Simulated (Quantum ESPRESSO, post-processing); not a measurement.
# CaF2 (fluorite type): gap and tunnelling decay against the lattice constant, part 2 of 2

Aim: the equilibrium lattice constant of CaF2 (fluorite type), and how gap and tunnelling decay along [001] change around it.

Quantum ESPRESSO 7.5; plane-wave DFT, PBE, GBRV ultrasoft pseudopotentials.

So far. Step 6 (Self-consistent run, a = 5.335 Å): The run needed 11 iterations to bring the estimated error under 1e-09 Ry.

### 16. Self-consistent run, a = 5.747 Å

a7.scf.in reads:

```
&control
  prefix = 'a7.scf'
  outdir = './out'
  pseudo_dir = './pseudo'
  calculation = 'scf'
  tprnfor = .true.
/
&system
  ibrav = 0
  nat = 6
  ntyp = 2
  ecutwfc = 40
  ecutrho = 200
  occupations = 'fixed'
  nbnd = 28
/
&electrons
  conv_thr = 1e-09
  mixing_beta = 0.6
  electron_maxstep = 120
/
ATOMIC_SPECIES
  Ca  40.0780  ca_pbe_v1.uspp.F.UPF
  F   18.9984  f_pbe_v1.4.uspp.F.UPF
CELL_PARAMETERS angstrom
  4.06374267147909 0.00000000000000 0.00000000000000
  0.00000000000000 4.06374267147909 0.00000000000000
  0.00000000000000 0.00000000000000 5.74700000000000
ATOMIC_POSITIONS crystal
  Ca  0.000000000000 0.000000000000 0.000000000000
  F   0.500000000000 0.000000000000 0.250000000000
  F   0.000000000000 0.500000000000 0.250000000000
  Ca  0.500000000000 0.500000000000 0.500000000000
  F   0.500000000000 0.000000000000 0.750000000000
  F   0.000000000000 0.500000000000 0.750000000000
K_POINTS automatic
  6 6 6 0 0 0
```

Run with:

```console
$ OMP_NUM_THREADS=1 mpirun -n 4 pw.x -nk 4 -in a7.scf.in > a7.scf.out
```

Elapsed: 15 s, on 4 MPI ranks of Arm Neoverse V1, shared host; peak memory 0.37 GiB.

Read from the output:

| Item | Value |
| --- | --- |
| free energy | -4699.3676 eV |
| valence top, on the run's zero | 2.017 eV |
| conduction bottom, on the run's zero | 8.451 eV |
| gap by band count | 6.434 eV |

### 17. Complex band structure, a = 5.747 Å

a7.cbs.in reads:

```
&inputcond
  outdir = './out'
  prefixl = 'a7.scf'
  band_file = 'a7.cbs'
  ikind = 0
  ewind = 4.0
  epsproj = 1e-05
  nz1 = 7
  energy0 = 9.45
  denergy = -0.15
/
3
  0.00000000 0.00000000 1.00000000
  0.50000000 0.00000000 1.00000000
  0.50000000 0.50000000 1.00000000
71
```

Run with:

```console
$ OMP_NUM_THREADS=1 mpirun -n 4 pwcond.x -in a7.cbs.in > a7.cbs.out
```

Wall time 3.8 min (4 MPI ranks); peak memory 0.28 GiB.

Read from the output:

| Property | Result |
| --- | --- |
| peak of the smallest κ at the zone centre | 0.505 Å⁻¹ |
| energy of the peak at the zone centre | 3 eV |
| peak of the smallest κ at (1/2, 0) | 0.695 Å⁻¹ |
| peak of the smallest κ at (1/2, 1/2) | 0.853 Å⁻¹ |

### 18. Self-consistent run, a = 5.83 Å

a8.scf.in, as its differences from the input of step 16:

```diff
@@ -1,3 +1,3 @@
 &control
-  prefix = 'a7.scf'
+  prefix = 'a8.scf'
   outdir = './out'
@@ -25,5 +25,5 @@
 CELL_PARAMETERS angstrom
-  4.06374267147909 0.00000000000000 0.00000000000000
-  0.00000000000000 4.06374267147909 0.00000000000000
-  0.00000000000000 0.00000000000000 5.74700000000000
+  4.12243253431757 0.00000000000000 0.00000000000000
+  0.00000000000000 4.12243253431757 0.00000000000000
+  0.00000000000000 0.00000000000000 5.83000000000000
 ATOMIC_POSITIONS crystal
```

Run with:

```console
$ OMP_NUM_THREADS=1 mpirun -n 4 pw.x -nk 4 -in a8.scf.in > a8.scf.out
```

It took 15 s on 4 MPI ranks; peak memory 0.37 GiB.

Numbers from this step:

| Item | Value |
| --- | --- |
| free energy | -4699.1523 eV |
| valence top, on the run's zero | 1.679 eV |
| conduction bottom, on the run's zero | 7.890 eV |
| gap by band count | 6.211 eV |

### 19. Complex bands with pwcond.x, a = 5.83 Å

a8.cbs.in, as its differences from the input of step 17:

```diff
@@ -2,4 +2,4 @@
   outdir = './out'
-  prefixl = 'a7.scf'
-  band_file = 'a7.cbs'
+  prefixl = 'a8.scf'
+  band_file = 'a8.cbs'
   ikind = 0
```

Run with:

```console
$ OMP_NUM_THREADS=1 mpirun -n 4 pwcond.x -in a8.cbs.in > a8.cbs.out
```

The job ended after 3.9 min (4 MPI ranks; peak memory 0.28 GiB).

This step gave:

- peak of the smallest κ at the zone centre: 0.5 Å⁻¹
- energy of the peak at the zone centre: 2.7 eV
- peak of the smallest κ at (1/2, 0): 0.69 Å⁻¹
- peak of the smallest κ at (1/2, 1/2): 0.848 Å⁻¹

K across = (0, 0) in the cell's reciprocal vectors; values within 0.0025 1/Å of each other count once, columns are sorted by size at each energy, a dash where no further value was kept. Im kz of the slowest decaying states against energy, zero at the highest filled level of the SCF mesh:

```csv
energy (eV),decay 1 (Å⁻¹),decay 2 (Å⁻¹),decay 3 (Å⁻¹)
-1.050,0.513,0.848,1.32
-0.450,0.495,0.687,1.28
0.000,0.199,0.643,1.26
0.450,0.316,0.327,0.862
1.050,0.416,0.448,0.998
1.500,0.456,0.508,1.06
1.950,0.481,0.552,1.11
2.550,0.498,0.591,1.08
3.000,0.499,0.611,1.05
3.450,0.492,0.624,1.02
4.050,0.466,0.633,0.972
4.500,0.434,0.632,0.923
4.950,0.388,0.626,0.869
5.550,0.294,0.609,0.786
6.000,0.171,0.588,0.712
6.450,0.559,0.621,0.802
7.050,0.443,0.501,0.746
7.500,0.106,0.435,0.693
7.950,0.106,0.332,0.531
8.550,0.432,1.06,1.56
9.000,0.042,0.534,0.966
```

### 20. The series side by side

Energy, gap and decay by lattice constant:

```csv
a (Å),energy over the lowest (eV a cell),gap on the mesh (eV),slowest κ at mid-gap (1/Å),at k across,peak of κ at the zone centre (1/Å)
5.170,0.866,8.33,0.542,the zone centre,0.542
5.252,0.472,8.02,0.536,the zone centre,0.537
5.335,0.205,7.72,0.531,the zone centre,0.531
5.417,0.054,7.44,0.525,the zone centre,0.525
5.500,0.000,7.17,0.519,the zone centre,0.520
5.582,0.030,6.91,0.514,the zone centre,0.515
5.665,0.131,6.66,0.509,the zone centre,0.510
5.747,0.292,6.43,0.503,the zone centre,0.505
5.830,0.507,6.21,0.498,the zone centre,0.500
```

### 21. Worked from the printed numbers

Through 10 Å of barrier T ∝ exp(−2κd) is exp(−20 × 0.542) = 2e-05 at a = 5.170 Å and exp(−20 × 0.498) = 4.7e-05 at 5.830 Å, interfaces aside.

### 22. Results

```
lattice constant of least energy              : 5.510 Å
at a = 5.170 Å: gap, slowest decay at mid-gap : 8.33 eV, 0.542 1/Å
at a = 5.252 Å: gap, slowest decay at mid-gap : 8.02 eV, 0.536 1/Å
at a = 5.335 Å: gap, slowest decay at mid-gap : 7.72 eV, 0.531 1/Å
at a = 5.417 Å: gap, slowest decay at mid-gap : 7.44 eV, 0.525 1/Å
at a = 5.500 Å: gap, slowest decay at mid-gap : 7.17 eV, 0.519 1/Å
at a = 5.582 Å: gap, slowest decay at mid-gap : 6.91 eV, 0.514 1/Å
at a = 5.665 Å: gap, slowest decay at mid-gap : 6.66 eV, 0.509 1/Å
at a = 5.747 Å: gap, slowest decay at mid-gap : 6.43 eV, 0.503 1/Å
at a = 5.830 Å: gap, slowest decay at mid-gap : 6.21 eV, 0.498 1/Å
```

At a = 5.500 Å, the point nearest the energy minimum, the gap is 7.17 eV and the slowest state decays with κ = 0.519 1/Å at mid-gap (PBE, GBRV ultrasoft). A third-order Birch-Murnaghan fit puts the least energy at a = 5.510 Å. As the lattice grows from 5.17 to 5.83 Å the gap falls (8.33 to 6.21 eV) and the slowest decay at mid-gap falls (0.542 to 0.498 1/Å). Of the three points across the current, the slowest decay belongs to the zone centre throughout. In a two-band model κ at mid-gap is 0.5123 √(m* E_g/4) with m* in electron masses; the values here ask for m* of 0.54 to 0.61, while κ/E_g runs from 0.065 to 0.080 1/(Å eV). κ at mid-gap is interpolated between grid points. Where the gap is indirect this mass is a fitting number, not a band mass. The strain is hydrostatic. Only three points across the current were solved, and the gap is that of the SCF mesh. A semilocal gap is too small, and so are decay constants deep inside it.

[Logs are printed without paths, hosts, clocks, repeated set-up lines and the standing remarks that a program may print on its own settings, such as how far it seeks lower states.]

[Hosts, paths, dates, database ids (printed as entryN), source tags and the programs' standing remarks are cut or masked in the printed files.]

[Maps of the electrostatic potential energy from the unnamed code leave out the sawtooth potential of an applied field or a dipole correction, so their vacuum need not be flat; planar profiles and work functions include it.]
